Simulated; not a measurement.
# SnSeS (2H monolayer (Janus)): the gap up the ladder of methods

Wanted: a ladder of band gaps for SnSeS (2H monolayer (Janus)), from density functionals to G0W0.

Program: an electronic-structure code. Level of theory: density functionals, hybrids and G0W0, plane waves, PAW. Results are calculated unless marked as measured.

This is a report of a sequence of runs, with most program output left out.

In doubt: masses and optical values from hybrid runs of this build are listed as unsure, which bears on the screening that GW takes from such a start.

## (1) Starting point

The cell holds 3 atoms: 1 Sn, 1 S and 1 Se. Its edges and angles: a = 3.648 Å, b = 3.648 Å, c = 29.800 Å, α = 90.0°, β = 90.0°, γ = 120.0°. Vacuum lies along c.

The structure was relaxed with PBEsol. The runs that relaxed it are not among those shown. The Coulomb interaction is cut off across the vacuum.

The logs state that the PAW files were generated under PBE.

## (2) PBEsol on the 6×6×1 mesh

Levels along a band path and on the mesh show where this functional puts the band edges.

This step: DFT, PBEsol, plane waves, PAW; PAW set soft_1.

The input, input.yaml:

```yaml
crystal:
  lattice:
    - [3.6477638451, 0.0, 0.0]
    - [-1.8238819226, 3.1590561569, 0.0]
    - [0.0, 0.0, 29.8]
  atoms:
    - { symbol: Sn, position: [0.3333333333, 0.6666666667, 0.5026035403] }
    - { symbol: S, position: [0.6666666667, 0.3333333333, 0.5555371731] }
    - { symbol: Se, position: [0.6666666667, 0.3333333333, 0.4444628269] }
  periodic: [true, true, false]
kpoints:
  mp_grid: { grid: [6, 6, 1] }
  band_path:
    path:
      - [0, 0, 0]
      - [0.5, 0, 0]
      - [0.3333333333333, 0.3333333333333, 0]
      - [0, 0, 0]
    npoints: 10
hamiltonian:
  xc: pbesol
  pseudopotentials: { kind: paw, paw: { folder: soft_1 }, xc_functional: pbe }
scf:
  occupations: { method: fermi_dirac, width: 0.02 }
  n_extra_bands: 5
output:
  eigenvalues: true
  write_density: true
  write_potential: true
  elf: true
  volumetric_format: npy
```

Run with:

```
$ dft run input.yaml --threads 8 --pin off --max-ram 17510MiB --backend cpu --events-out ev --progress --plain --runs-dir out
```

The job ended after 2.7 s (8 threads of AMD EPYC 7B13 (Zen 3), shared host; peak memory 0.79 GiB).

Numbers from this step:

```
filled bands                    : 18
gap                             : 0.1246 eV
valence top at                  : Γ
conduction bottom at            : M
least direct gap                : 0.5969 eV
cell height                     : 29.80 Å
thickness between outer atoms   : 3.310 Å
ionisation potential (top face) : 5.898 eV
electron affinity (top face)    : 5.774 eV
```

Over mesh and path the gap is 0.125 eV, from k = Γ to k = (0.500, 0.000, 0.000). The least direct gap found is 0.597 eV, at k = Γ. The program's warnings for this run: xc potential rough in thin density.

## (3) PBEsol+SOC on the 9×9×1 mesh

This run has two-component orbitals with spin-orbit coupling.

This step: DFT, PBEsol with spin-orbit coupling, plane waves, PAW; PAW set soft_1.

input.yaml: that of step 2 with these lines changed.

```diff
@@ -11,3 +11,3 @@
 kpoints:
-  mp_grid: { grid: [6, 6, 1] }
+  mp_grid: { grid: [9, 9, 1] }
   band_path:
@@ -21,11 +21,10 @@
   xc: pbesol
-  pseudopotentials: { kind: paw, paw: { folder: soft_1 }, xc_functional: pbe }
+  pseudopotentials: { kind: paw_fr, paw: { folder: soft_1 }, xc_functional: pbe }
 scf:
   occupations: { method: fermi_dirac, width: 0.02 }
-  n_extra_bands: 5
+  n_extra_bands: 10
+magnetization:
+  noncollinear: true
+  spin_orbit: true
 output:
   eigenvalues: true
-  write_density: true
-  write_potential: true
-  elf: true
-  volumetric_format: npy
```

It took 15 s on 8 threads; peak memory 2.3 GiB.

This step gave:

| Property | Result |
| --- | --- |
| filled bands | 36 |
| gap | 0.003335 eV |
| valence top at | Γ |
| conduction bottom at | M |
| least direct gap | 0.4869 eV |
| cell height | 29.80 Å |
| thickness between outer atoms | 3.310 Å |
| ionisation potential (top face) | 5.774 eV |
| electron affinity (top face) | 5.771 eV |

Over mesh and path the gap is 0.003 eV, from k = Γ to k = (0.500, 0.000, 0.000). The least direct gap found is 0.487 eV, at k = Γ. A gap this narrow can be one between bands that have crossed; their order was not checked. It is no wider than five times the smearing of 0.02 eV. PBEsol+SOC against PBEsol: 0.003 − 0.125 = −0.122 eV. The runs also differ in mesh (6×6×1 and 9×9×1), so how much of this comes from spin-orbit coupling alone is not known. The order of the bands was not checked, so with a gap cut this far they may have crossed.

## (4) HSE06 on the 3×3×1 mesh

HSE06 mixes in a quarter of exact exchange at short range.

This step: DFT, HSE06, plane waves, PAW; PAW set soft_1.

input.yaml, the sections that differ from step 3:

```yaml
kpoints:
  mp_grid: { grid: [3, 3, 1] }
hamiltonian:
  xc: hse06
  pseudopotentials: { kind: paw, paw: { folder: soft_1 } }
scf:
  occupations: { method: fermi_dirac, width: 0.03 }
  n_extra_bands: 5
# crystal, output: as in step 3
# magnetization: removed
```

Elapsed: 9.7 s, on 8 threads; peak memory 1.2 GiB.

This step gave:

```yaml
gap: 1.384 eV
valence_top_at: k = Γ
conduction_bottom_at: k = Γ
least_direct_gap: 1.384 eV
ionisation_potential_top_face: 6.354 eV
electron_affinity_top_face: 4.970 eV
exact_exchange_fraction: 0.25
```

Over mesh the gap is 1.384 eV, direct, at k = Γ. HSE06 against PBEsol: 1.384 − 0.125 = +1.259 eV. The runs also differ in mesh (6×6×1 and 3×3×1), and the conduction bottom lies at another k point, so how much of this comes from the functional alone is not known.

## (5) G0W0@HSE06, 3×3×1 mesh, 389 empty bands, screening to 63 eV, PAW set soft_1 files

G0W0 replaces the xc potential by a self-energy built once from the orbitals of the start. Levels are corrected in the window of bands that the input names, at points of the mesh.

This step: G0W0 on HSE06, plane waves, PAW; PAW set soft_1.

input.yaml: that of step 4 with these lines changed.

```diff
@@ -16,5 +16,8 @@
 scf:
-  occupations: { method: fermi_dirac, width: 0.03 }
-  n_extra_bands: 5
-output:
-  eigenvalues: true
+  occupations: { method: fixed }
+gw:
+  n_empty_bands: 389
+  ecut_chi: 63
+  qp_bands: [v2, c2]
+  qp_kpoints: band_edges
+  screening: { model: contour_deformation }
```

Run time: 77 s. Hardware: 8 threads; peak memory 2.2 GiB.

This step gave:

| Property | Result |
| --- | --- |
| bands summed | 407 |
| plane waves in the screening matrix | 417 |
| G0W0 gap over the corrected points | 1.629 eV |
| k of the valence top | 0, 0, 0 |
| k of the conduction bottom | 0, 0, 0 |
| starting gap on the mesh | 1.384 eV |
| Z at the valence top | 0.7224 |
| Z at the conduction bottom | 0.7473 |
| least direct G0W0 gap over the corrected points | 1.629 eV |

Over all 3 irreducible mesh points the G0W0 gap is 1.629 eV, direct, at k = Γ. The HSE06 gap of this run on the mesh is 1.384 eV. The two states that bound the G0W0 gap lie that far apart at the start, so the correction of the gap is 1.629 − 1.384 = +0.245 eV. The program's warnings for this run: coarse exchange mesh.

## (6) Gap and time by level

Each gap is the least one over the points named; times are wall times on shared hosts, not benchmarks. A G0W0 time includes the run's own self-consistent start.

| level | mesh | files, cutoff | bands summed, screening | points | gap (eV) | valence top | conduction bottom | least direct gap (eV) | time |
| --- | --- | --- | --- | --- | --- | --- | --- | --- | --- |
| PBEsol | 6×6×1 | soft_1 PAW, 420 eV | - | mesh and path | 0.125 | Γ | (0.500, 0.000, 0.000) | 0.597 | 2.7 s |
| PBEsol+SOC | 9×9×1 | soft_1 PAW, 420 eV | - | mesh and path | 0.003 | Γ | (0.500, 0.000, 0.000) | 0.487 | 15 s |
| HSE06 | 3×3×1 | soft_1 PAW, 420 eV | - | mesh | 1.384 | Γ | Γ | 1.384 | 9.7 s |
| G0W0@HSE06 | 3×3×1 | soft_1 PAW, 420 eV | 407, 63 eV | all 3 irreducible mesh points | 1.629 | Γ | Γ | 1.629 | 77 s |

## (7) Results

```
PBEsol, over mesh and path                     : 0.125 eV
PBEsol+SOC, over mesh and path                 : 0.003 eV
HSE06, over mesh                               : 1.384 eV
G0W0@HSE06, over all 3 irreducible mesh points : 1.629 eV
known limits                                   : finite bands, screening cutoff and k mesh; no spin-orbit coupling in G0W0; crude mesh
```

What this shows: The rows run from 0.003 eV (PBEsol+SOC) to 1.629 eV (G0W0@HSE06). They differ in mesh and the points over which the gap was sought as well as in level, so only pairs that share these are like for like. G0W0@HSE06 moves the gap of its own start on the mesh by 1.629 − 1.384 = +0.245 eV, between the same two levels. Both edges that HSE06 shows over mesh lie at k points where levels were corrected. Levels at other points were not corrected, so a lower G0W0 gap elsewhere in the zone is not ruled out. What spin-orbit coupling does to the G0W0 levels was not computed, so no sum with the G0W0 gap is formed. For G0W0@HSE06: no second run with other bands and screening cutoff is shown, so the distance to the basis limit is not known. For G0W0@HSE06: the program's warnings for this run: coarse exchange mesh. The G0W0 runs are scalar-relativistic. No pair of G0W0 runs that differ in the mesh alone is shown (3×3×1 is a supercell whose nearest images lie 11 Å apart), so the error from the mesh is not known here. G0W0 is shown with one set of atomic data (soft_1 PAW), so the error from the files is not known here. The 3×3×1 mesh is crude for this cell: the images of its supercell lie only 11 Å apart.

[Paths, hosts, dates, memory and timing lines, banners, echoed tables and standing remarks are left out of the program output.]

[Logs are printed without paths, hosts, clocks, repeated set-up lines and the standing remarks that a program may print on its own settings, such as how far it seeks lower states.]

[Runs of the session that timed out or met a known fault of the program may be left out.]

[Cells called generated may have been cut or substituted from an entry of the Crystallography Open Database or the Materials Project.]

[Hosts, paths, dates, database ids (printed as entryN), source tags and the programs' standing remarks are cut or masked in the printed files.]
